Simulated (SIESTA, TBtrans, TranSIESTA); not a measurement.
# Green-function transport: K chain with one bond drawn out by 1.4 Å, part 2 of 4

Wanted: T(E) and the current-voltage curve of K chain with one bond drawn out by 1.4 Å. The current runs along the third cell vector; the first and last atoms are layers of the leads.

SIESTA 5.4.2, TranSIESTA 5.4.2 and TBtrans 5.4.2; PBE, numerical atomic orbitals (DZP), PseudoDojo norm-conserving files converted to PSML; Green functions with half-infinite leads (the session's first sound run).

So far. Step 2 (Bulk run of the lead): SIESTA lists orbital radii in bohr. The longest on the lead's atoms, 10.01 bohr, is 5.30 Å, so two such orbitals overlap up to 10.60 Å; the nearest atoms of layers two apart are 12.30 Å apart. The projectors of the pseudopotentials let the Hamiltonian reach a little farther than the overlap. Step 3 (The junction at zero bias): The open region is not held to a fixed charge; it ends 0.0013 electron over neutrality, which is small.

### Step 4. T(E) at 0 V

This step: PBE, numerical atomic orbitals (DZP), PseudoDojo norm-conserving files converted to PSML; open system by non-equilibrium Green functions (TBtrans 5.4.2).

T(E) comes from the Green function of the saved Hamiltonian with both leads attached, energy by energy.

Contents of TBT.fdf:

```
TS.Voltage 0 eV
%block TBT.k
  1 0 0 0.0
  0 1 0 0.0
  0 0 1 0.0
%endblock TBT.k
%block TBT.Contour.line
  from -2.0125 eV to 2.0125 eV
  delta 0.025 eV
  method mid-rule
%endblock TBT.Contour.line
TBT.T.Bulk true
TBT.DOS.Gf true
TBT.T.Eig 3
TBT.Elecs.Eta 0.0001 eV
TBT.DOS.A true
TBT.Current.Orb true
%include DEV.fdf
```

Started as:

```console
> OMP_NUM_THREADS=1 mpirun -n 2 tbtrans TBT.fdf > main.tbt0.out
```

What it wrote:

```text
[set-up: chosen lines alone; mixer, timer, moment and ruler lines and repeats of a warning are left out throughout]
                           *  WELCOME TO TBtrans  *
reinit: Reading from file TBT.fdf
reinit: System Label: DEV
tbt: Number of transport k-points = 1
tbt: Electronic temperature (reference)             =  300.0000 K
tbt: No applied bias
tbt:           >> Electrodes <<
tbt: >> Left
tbt:   Chemical shift                               =    0.000000 eV
tbt:   Electronic temperature                       =  300.000000 K
tbt:   Electrode self-energy imaginary Eta          =  0.1000E-03 eV
tbt: >> Right
tbt:   Chemical shift                               =    0.000000 eV
tbt:   Electronic temperature                       =  300.000000 K
tbt:   Electrode self-energy imaginary Eta          =  0.1000E-03 eV
ts:              >> TBtrans contour <<
 Left principal cell is perfect!
 Right principal cell is perfect!
Region (4): [A]-device
  [ 3 -- 6 ]
  [ 1 -- 2 ]
  [ 3 -- 4 ]
  [ 7 -- 8 ]
  [ 5 -- 6 ]
Region (3): [TRI] device region
tbt: [memory] sum of electrode and sparse: 157.211 kB
tbt: Estimated file size of DEV.TBT.nc: 1.061 MB
[...]
Currents (ensure entire Fermi function window):
Left -> Right, V [V] / I [A]:  0.00000     V /  0.00000     A
Left -> Right, V [V] / P [W]:  0.00000     V /  0.00000     W
```

The job ended after 0.65 s (2 MPI ranks of Arm Neoverse V2, shared host; peak memory 0.18 GiB).

This step gave:

* transmission at the Fermi level: 0.8305
* open channels of the lead: 0.9996
* conductance: 0.8294 G₀
* thermopower: -1.586 μV/K

One spin; set to 0 where a lead has no channel. Transmission against energy, zero at the Fermi level:

| energy (eV) | transmission |
| --- | --- |
| -2.000 | 0 |
| -1.900 | 0 |
| -1.800 | 0 |
| -1.700 | 0 |
| -1.600 | 0 |
| -1.500 | 0 |
| -1.400 | 0 |
| -1.300 | 0 |
| -1.200 | 0 |
| -1.100 | 0 |
| -1.000 | 0 |
| -0.900 | 0 |
| -0.800 | 0 |
| -0.700 | 0 |
| -0.600 | 0.130 |
| -0.500 | 0.378 |
| -0.400 | 0.567 |
| -0.300 | 0.692 |
| -0.200 | 0.766 |
| -0.100 | 0.808 |
| 0.000 | 0.831 |
| 0.100 | 0.844 |
| 0.200 | 0.853 |
| 0.300 | 0.861 |
| 0.400 | 0.872 |
| 0.500 | 0.885 |
| 0.600 | 0.900 |
| 0.700 | 0.918 |
| 0.800 | 0.937 |
| 0.900 | 0.956 |
| 1.000 | 0.974 |
| 1.100 | 0.988 |
| 1.200 | 0.998 |
| 1.250 | 1.000 |
| 1.300 | 0.999 |
| 1.400 | 0.979 |
| 1.500 | 0.893 |
| 1.600 | 0.731 |
| 1.700 | 0.923 |
| 1.800 | 1.18 |
| 1.900 | 1.29 |
| 2.000 | 1.34 |

Mulliken DOS an atom, one spin over height of the atomic layer and energy from the Fermi level.

log10 of the mean of each cell in states/eV; the least values stand at a floor. Values, 12 rows by 4 columns:
```
 0.2  0.3  0.3  0.2
 0.1  0.0  0.0  0.1
-0.6 -0.4 -0.4 -0.6
-0.6 -0.4 -0.4 -0.6
-0.6 -0.4 -0.4 -0.6
-0.6 -0.3 -0.3 -0.6
-0.4 -0.1 -0.1 -0.4
 0.0 -0.1 -0.1  0.0
-4.1 -4.6 -4.6 -4.1
-4.5 -5.4 -5.4 -4.5
-4.6 -5.5 -5.5 -4.6
-4.6 -5.5 -5.5 -4.6
```
Columns: height of the atomic layer (Å) from 10.2 to 23.9 (not evenly spaced); rows upwards: energy from the Fermi level (eV) from -2 to 2.

One spin. The open channels of the lead by energy, zero at the Fermi level:

energy (eV), open channels of the lead and a bar:
```
   -0.800       0.00 
   -0.600       1.00 ##########
   -0.400       1.00 ##########
   -0.200       1.00 ##########
    0.000       1.00 ##########
    0.200       1.00 ##########
    0.400       1.00 ##########
    0.600       1.00 ##########
    0.800       1.00 ##########
    1.000       1.00 ##########
    1.200       1.00 ##########
    1.400       1.00 ##########
    1.600       3.00 ##############################
    1.800       2.00 ####################
    2.000       2.00 ####################
```

The density of states, device has structure finer than the step of the table below, so its rows give means over 0.2 eV, whole bins alone (the curve runs from -2 to 2 eV). Peaks (eV: height): -0.53: 4.24, 1.60: 10.1, 1.95: 13.1.

One spin; device region. The density of states, device by energy, zero at the Fermi level; means over each step:

| energy (eV) | density of states, device (states/eV) |
| --- | --- |
| -0.8 | 2.0e-4 |
| -0.6 | 2.64 |
| -0.4 | 3.46 |
| -0.2 | 2.27 |
| 0.0 | 1.70 |
| 0.2 | 1.46 |
| 0.4 | 1.37 |
| 0.6 | 1.32 |
| 0.8 | 1.27 |
| 1.0 | 1.21 |
| 1.2 | 1.17 |
| 1.4 | 1.17 |
| 1.6 | 7.21 |
| 1.8 | 6.64 |

Table of eigenchannel transmission by energy, zero at the Fermi level:

| energy (eV) | channel 1 | channel 2 | channel 3 |
| --- | --- | --- | --- |
| -0.700 | 1.3e-9 | 1.7e-11 | 0 |
| -0.600 | 0.130 | 2.9e-11 | 0 |
| -0.500 | 0.378 | 2.9e-11 | 0 |
| -0.400 | 0.567 | 2.8e-11 | 0 |
| -0.300 | 0.692 | 2.8e-11 | 0 |
| -0.200 | 0.766 | 2.7e-11 | 0 |
| -0.100 | 0.808 | 2.6e-11 | 0 |
| 0.000 | 0.831 | 2.5e-11 | 0 |
| 0.100 | 0.844 | 2.4e-11 | 0 |
| 0.200 | 0.853 | 2.4e-11 | 0 |
| 0.300 | 0.861 | 2.3e-11 | 0 |
| 0.400 | 0.872 | 2.2e-11 | 0 |
| 0.500 | 0.885 | 2.1e-11 | 0 |
| 0.600 | 0.900 | 2.0e-11 | 0 |
| 0.700 | 0.918 | 1.9e-11 | 0 |
| 0.800 | 0.937 | 1.8e-11 | 0 |
| 0.900 | 0.956 | 1.8e-11 | 0 |
| 1.000 | 0.974 | 1.7e-11 | 0 |
| 1.100 | 0.988 | 1.6e-11 | 0 |
| 1.200 | 0.998 | 1.5e-11 | 5.2e-14 |
| 1.300 | 0.999 | 1.4e-11 | 6.8e-13 |
| 1.400 | 0.979 | 1.6e-11 | 1.6e-11 |
| 1.500 | 0.893 | 2.2e-9 | 2.2e-9 |
| 1.600 | 0.310 | 0.211 | 0.211 |
| 1.700 | 0.461 | 0.461 | 2.0e-7 |
| 1.800 | 0.588 | 0.588 | 2.0e-7 |
| 1.900 | 0.647 | 0.647 | 1.5e-6 |
| 2.000 | 0.671 | 0.671 | 3.2e-6 |

The conductance is 0.829 G0. At the Fermi level one eigenchannel carries it, with T = 0.83. By hand: With G0 = 2e²/h = 77.48 µS, G = 0.829 × 77.48 µS = 64.3 µS, a resistance of 15.6 kΩ. Mott's formula S = −(π²k²T/3e) d ln T/dE has the factor 7.33 µV/K × eV at 300 K; T(−0.05 eV) = 0.8208 and T(+0.05 eV) = 0.8379 give a slope of 0.206 per eV and S ≈ -1.51 µV/K, against -1.59 from the full integral. The shot noise follows from the channels: F = ΣT(1 − T)/ΣT = 0.141 / 0.831 = 0.17.

### Step 5. Self-consistent junction under bias, bias 0.1 V

This step: PBE, numerical atomic orbitals (DZP), PseudoDojo norm-conserving files converted to PSML; open system by non-equilibrium Green functions (TranSIESTA 5.4.2).

The lower lead's level is set to +0.05 eV and the upper one's to -0.05 eV. The run starts from the density of the voltage before, since a large jump in bias often fails to converge.

Contents of DEV.fdf:

```
SystemLabel DEV
NumberOfAtoms 8
NumberOfSpecies 1
%block ChemicalSpeciesLabel
  1 19 K
%endblock ChemicalSpeciesLabel
LatticeConstant 1.0 Ang
%block LatticeVectors
  9.000000 0.000000 0.000000
  0.000000 9.000000 0.000000
  0.000000 0.000000 34.200000
%endblock LatticeVectors
AtomicCoordinatesFormat Ang
%block AtomicCoordinatesAndAtomicSpecies
  4.500000 4.500000 2.050000 1
  4.500000 4.500000 6.150000 1
  4.500000 4.500000 10.250000 1
  4.500000 4.500000 14.350000 1
  4.500000 4.500000 19.850000 1
  4.500000 4.500000 23.950000 1
  4.500000 4.500000 28.050000 1
  4.500000 4.500000 32.150000 1
%endblock AtomicCoordinatesAndAtomicSpecies
XC.Functional GGA
XC.Authors PBE
PAO.BasisSize DZP
PAO.EnergyShift 0.01 Ry
PAO.SplitNorm 0.15
Mesh.Cutoff 300 Ry
ElectronicTemperature 300 K
Spin non-polarized
MaxSCFIterations 120
SCF.MustConverge true
SCF.DM.Tolerance 0.002
SCF.H.Tolerance 0.03 eV
TS.SCF.DM.Tolerance 0.0001
TS.SCF.H.Tolerance 3.675e-04 Ry
SCF.Mixer.Method Pulay
SCF.Mixer.Weight 0.1
SCF.Mixer.History 4
WriteMullikenPop 1
%block kgrid.MonkhorstPack
  1 0 0 0.0
  0 1 0 0.0
  0 0 5 0.0
%endblock kgrid.MonkhorstPack
%block TS.Elecs
  Left
  Right
%endblock TS.Elecs
%block TS.Elec.Left
  HS ELEC.TSHS
  DM-init bulk
  chemical-potential Left
  semi-inf-direction -A3
  electrode-position 1
  bulk true
  Eta 0.0001 eV
  Out-of-core true
  tbt.Out-of-core false
%endblock TS.Elec.Left
%block TS.Elec.Right
  HS ELEC.TSHS
  DM-init bulk
  chemical-potential Right
  semi-inf-direction +A3
  electrode-position end -1
  bulk true
  Eta 0.0001 eV
  Out-of-core true
  tbt.Out-of-core false
%endblock TS.Elec.Right
%block TS.ChemPots
  Left
  Right
%endblock TS.ChemPots
%block TS.ChemPot.Left
  mu V/2
  contour.eq
    begin
      C-Left
      T-Left
    end
%endblock TS.ChemPot.Left
%block TS.Contour.C-Left
  part circle
  from -60.0 eV + V/2 to -10 kT + V/2
  points 40
  method g-legendre
%endblock TS.Contour.C-Left
%block TS.Contour.T-Left
  part tail
  from prev to inf
  points 10
  method g-fermi
%endblock TS.Contour.T-Left
%block TS.ChemPot.Right
  mu -V/2
  contour.eq
    begin
      C-Right
      T-Right
    end
%endblock TS.ChemPot.Right
%block TS.Contour.C-Right
  part circle
  from -60.0 eV - V/2 to -10 kT - V/2
  points 40
  method g-legendre
%endblock TS.Contour.C-Right
%block TS.Contour.T-Right
  part tail
  from prev to inf
  points 10
  method g-fermi
%endblock TS.Contour.T-Right
TS.Elecs.Neglect.Principal true
TS.Contours.Eq.Pole 2.5 eV
%block TS.Contours.nEq
  neq
%endblock TS.Contours.nEq
%block TS.Contour.nEq.neq
  part line
  from -|V|/2 - 5 kT to |V|/2 + 5 kT
  delta 0.02 eV
  method mid-rule
%endblock TS.Contour.nEq.neq
SaveElectrostaticPotential true
DM.UseSaveDM true
SolutionMethod transiesta
TS.Voltage 0.1 eV
TS.SCF.dQ.Converge false
TS.Contours.nEq.Eta 0.005 eV
```

Started as:

```console
> OMP_NUM_THREADS=1 mpirun -n 2 siesta DEV.fdf > main.scf0.1.out
```

What it wrote:

```text
[set-up: chosen lines alone; mixer, timer, moment and ruler lines and repeats of a warning are left out throughout]
                           *  WELCOME TO SIESTA  *
reinit: Reading from file DEV.fdf
reinit: System Label: DEV
Semicore shell(s) with  8 electrons included in the valence for K
# WARNING: This information might be incomplete!
siesta: System type = bulk
initatomlists: Number of atoms, orbitals, and projectors:      8    72   144
redata: Spin configuration                          = none
redata: Mesh Cutoff                                 =   300.0000 Ry
redata: Max. number of SCF Iter                     =      120
Total number of electrons:    72.000000
siesta: k-grid: Number of k-points = 3
ts: Voltage                                         =    0.1000 Volts
ts: Electronic temperature                          =  300.000000 K
ts: Solution method                                 =    BTD
ts:           >> Electrodes <<
ts: >> Left
ts:   Semi-infinite direction for electrode         = negative wrt. E3
ts:   Chemical shift                                =    0.050000 eV
ts:   Electronic temperature                        =  300.000000 K
ts:   Bulk H, S in electrode region                 =    T
ts: >> Right
ts:   Semi-infinite direction for electrode         = positive wrt. E3
ts:   Chemical shift                                =   -0.050000 eV
ts:   Electronic temperature                        =  300.000000 K
ts:   Bulk H, S in electrode region                 =    T
ts:            >> Residual contour <<
ts:    Number of poles                              =   16
ts:    Number of poles                              =   16
ts:          >> Equilibrium contour <<
ts:         >> non-Equilibrium contour <<
 Left principal cell is perfect!
 Right principal cell is perfect!
Attempting to read DM, EDM from TSDE file... Succeeded...
                     *  WELCOME TO TRANSIESTA  *
InitMesh: MESH = 96 x 96 x 360 = 3317760
InitMesh: Mesh cutoff (required, used) =   300.000   306.235 Ry
[...]
transiesta: Charge distribution, target =     72.00000
Total charge                  [Q]  :     72.00127
Device                        [D]  :     35.76143
Left                          [E1] :    17.72939
Left                 / device [C1] :     0.25523
Right                         [E2] :    17.72939
Right                / device [C2] :     0.25523
Other                         [O]  :      0.27061
Excess charge                [dQ]  :  1.27140E-03
ts-q:         D        E1        C1        E2        C2         dQ
ts-q:    35.758    17.729     0.255    17.729     0.254 -0.368E-02
[...]
iscf     Eharris(eV)        E_KS(eV)     FreeEng(eV)     dDmax    Ef(eV) dHmax(eV)
ts-scf:    1    -8109.174823    -8109.193770    -8109.193770  0.027651 -2.313911  0.052027
ts-q:    35.765    17.729     0.255    17.729     0.254  0.424E-02
ts-scf:    2    -8109.236349    -8109.214848    -8109.214848  0.002759 -2.313911  0.037719
ts-q:    35.762    17.729     0.255    17.729     0.255  0.514E-03
ts-scf:    3    -8109.195258    -8109.205193    -8109.205193  0.001378 -2.313911  0.020568
ts-q:    35.762    17.729     0.254    17.729     0.256  0.116E-02
ts-scf:    4    -8109.210113    -8109.207618    -8109.207618  0.002300 -2.313911  0.010678
ts-q:    35.762    17.729     0.254    17.729     0.256  0.867E-03
ts-scf:    5    -8109.206507    -8109.207079    -8109.207079  0.000918 -2.313911  0.000668
ts-q:    35.762    17.729     0.254    17.729     0.256  0.847E-03
ts-scf:    6    -8109.206978    -8109.207030    -8109.207030  0.000033 -2.313911  0.000637
SCF Convergence by DM+H criterion
max |DM_out - DM_in|         :     0.0000334826
max |H_out - H_in|      (eV) :     0.0006370596
     Q(TS) - Q(dev)          :     0.0008473464
SCF cycle converged after 6 iterations
[...]
siesta: E_KS(eV) =            -6532.2895
[...]
Max    0.197553    constrained
[...]
Max    0.197553    constrained
[...]
transiesta: Charge distribution, target =     72.00000
Total charge                  [Q]  :     72.00085
Device                        [D]  :     35.76183
Left                          [E1] :    17.72939
Left                 / device [C1] :     0.25351
Right                         [E2] :    17.72939
Right                / device [C2] :     0.25612
Other                         [O]  :      0.27061
Excess charge                [dQ]  :  8.47346E-04
[...]
siesta: Final energy (eV):
siesta:  Band Struct. =   -1450.107406
siesta:       Kinetic =    2238.601493
siesta:       Hartree =    3596.068871
siesta:         Edftu =       0.000000
siesta:       Eso     =       0.000000
siesta:    Ext. field =       0.000000
siesta:         Exch. =   -1288.233515
siesta:         Corr. =     -92.989398
siesta:     Bulk bias =       0.000000
siesta:   Exch.-corr. =   -1381.222914
siesta:  Ion-electron =   -9609.208967
siesta:       Ion-ion =   -1376.527954
siesta:       Ekinion =       0.000000
siesta: D3 dispersion =       0.000000
siesta:         Total =   -6532.289471
ts:         E-dN  =       0.060908
ts:     Band Stru =    -724.985245
ts:       Kinetic =    1119.155650
ts:      Ion-elec =  -10066.680683
ts:         Total =   -8109.207030
siesta:         Fermi =      -2.313911
siesta: Atomic forces (eV/Ang):
siesta:      1    0.000000   -0.000000    0.000677
siesta:      2    0.000000    0.000000    0.039504
siesta:      3    0.000000    0.000000   -0.024731
siesta:      4   -0.000000    0.000000    0.197553
siesta:      5    0.000000    0.000000   -0.197441
siesta:      6   -0.000000   -0.000000   -0.033247
siesta:      7    0.000000    0.000000    0.012195
siesta:      8    0.000000   -0.000000   -0.000843
siesta: ----------------------------------------
siesta:    Tot    0.000000    0.000000   -0.006334
[...]
WARNING: BASIS_ENTHALPY and BASIS_HARRIS_ENTHALPY files are deprecated. They will be removed in future releases.
[...]
Mulliken Atomic Populations:
Atom #   charge [q] valence [e]  Species
     1    -0.000110    9.000110  K
     2     0.008658    8.991342  K
     3    -0.012005    9.012005  K
     4     0.000173    8.999827  K
     5     0.012335    8.987665  K
     6    -0.017145    9.017145  K
     7     0.007168    8.992832  K
     8     0.000078    8.999922  K
--------------------
 Total    -0.000847
dhscf: Vacuum level (max, mean) =   -0.009136   -0.067763 eV
[...]
Job completed
Job completed
```

Run time: 18 s. Hardware: 2 MPI ranks; peak memory 0.82 GiB.

This step gave:

```yaml
excess_charge_of_the_open_region: 8.47e-4 e
```

Electrostatic, mean over the points within 1.5 Å of the atoms' projections. Potential energy less that at 0 V, bias 0.1 V against z:

| z (Å) | potential energy less that at 0 V, bias 0.1 V (eV) |
| --- | --- |
| 0 | 0.0500 |
| 2 | 0.0465 |
| 4 | 0.0436 |
| 6 | 0.0444 |
| 8 | 0.0325 |
| 10 | 0.00502 |
| 12 | 0.00198 |
| 14 | 0.0183 |
| 16 | 0.0124 |
| 18 | -0.0154 |
| 20 | -0.0203 |
| 22 | -0.00399 |
| 24 | -0.00478 |
| 26 | -0.0312 |
| 28 | -0.0468 |
| 30 | -0.0443 |
| 32 | -0.0466 |
| 34 | -0.0499 |

The open region is not held to a fixed charge; it ends 8.5e-4 electron over neutrality, which is small. Over a third of the bias falls in the electrode layers or within 2 Å of them; a longer scattering region was not tried.

### Step 6. Transmission and current under bias, bias 0.1 V

This step: PBE, numerical atomic orbitals (DZP), PseudoDojo norm-conserving files converted to PSML; open system by non-equilibrium Green functions (TBtrans 5.4.2).

The transmission is formed anew from the Hamiltonian under bias, and the current is its integral weighted by the difference of the leads' Fermi functions.

TBT.fdf, as its differences from that of step 4:

```diff
@@ -1,2 +1,2 @@
-TS.Voltage 0 eV
+TS.Voltage 0.1 eV
 %block TBT.k
```

Started as:

```console
> OMP_NUM_THREADS=1 mpirun -n 2 tbtrans TBT.fdf > main.tbt0.1.out
```

What it wrote:

```text
[set-up: chosen lines alone; mixer, timer, moment and ruler lines and repeats of a warning are left out throughout]
                           *  WELCOME TO TBtrans  *
reinit: Reading from file TBT.fdf
reinit: System Label: DEV
tbt: Number of transport k-points = 1
tbt: Electronic temperature (reference)             =  300.0000 K
tbt: Voltage                                        =    0.1000 Volts
tbt:           >> Electrodes <<
tbt: >> Left
tbt:   Chemical shift                               =    0.050000 eV
tbt:   Electronic temperature                       =  300.000000 K
tbt:   Electrode self-energy imaginary Eta          =  0.1000E-03 eV
tbt: >> Right
tbt:   Chemical shift                               =   -0.050000 eV
tbt:   Electronic temperature                       =  300.000000 K
tbt:   Electrode self-energy imaginary Eta          =  0.1000E-03 eV
ts:              >> TBtrans contour <<
 Left principal cell is perfect!
 Right principal cell is perfect!
Region (4): [A]-device
  [ 3 -- 6 ]
  [ 1 -- 2 ]
  [ 3 -- 4 ]
  [ 7 -- 8 ]
  [ 5 -- 6 ]
Region (3): [TRI] device region
tbt: [memory] sum of electrode and sparse: 157.211 kB
tbt: Estimated file size of DEV.TBT.nc: 1.061 MB
[...]
Currents (ensure entire Fermi function window):
Left -> Right, V [V] / I [A]: 0.100000     V / 0.320812E-05 A
Left -> Right, V [V] / P [W]: 0.100000     V / -.158154E-06 W
```

Wall time 0.64 s (2 MPI ranks); peak memory 0.19 GiB.

Numbers from this step:

```yaml
transmission_at_the_fermi_level: 0.8296
current: 6.42e-6 A, both spins
```

One spin; bias 0.1 V; set to 0 where a lead has no channel. Table of transmission by energy, zero at the mean Fermi level:

energy (eV), transmission and a bar:
```
   -2.000       0.00 
   -1.900       0.00 
   -1.800       0.00 
   -1.700       0.00 
   -1.600       0.00 
   -1.500       0.00 
   -1.400       0.00 
   -1.300       0.00 
   -1.200       0.00 
   -1.100       0.00 
   -1.000       0.00 
   -0.900       0.00 
   -0.800       0.00 
   -0.700       0.00 
   -0.600       0.00 
   -0.500       0.40 #########
   -0.400       0.57 #############
   -0.300       0.69 ################
   -0.200       0.76 #################
   -0.100       0.81 ##################
    0.000       0.83 ###################
    0.100       0.84 ###################
    0.200       0.85 ###################
    0.300       0.86 ###################
    0.400       0.87 ####################
    0.500       0.89 ####################
    0.600       0.90 ####################
    0.700       0.92 #####################
    0.800       0.94 #####################
    0.900       0.96 #####################
    1.000       0.97 ######################
    1.100       0.99 ######################
    1.200       1.00 ######################
    1.250       1.00 ######################
    1.300       1.00 ######################
    1.400       0.97 ######################
    1.500       0.86 ###################
    1.600       0.35 ########
    1.700       0.96 ######################
    1.800       1.18 ##########################
    1.900       1.29 #############################
    2.000       1.34 ##############################
```

The current is 6.42 μA for both spins, so I/V is 0.828 G0. TBtrans prints one spin, half of that. By hand: Landauer's sum over the window from -0.05 to 0.05 eV: T at five even points is 0.819, 0.825, 0.830, 0.834, 0.838, Simpson's rule gives a mean of 0.829, and I ≈ 77.48 µS × 0.829 × 0.1 V = 6.42 μA, with sharp Fermi edges.

(Continued in part 3 of 4.)

[Logs are printed without paths, hosts, clocks, repeated set-up lines and the standing remarks that a program may print on its own settings, such as how far it seeks lower states.]

[Hosts, paths, dates, database ids (printed as entryN), source tags and the programs' standing remarks are cut or masked in the printed files.]

[The hand estimate by Mott's formula is printed only where it lies within 25 % of the full integral.]
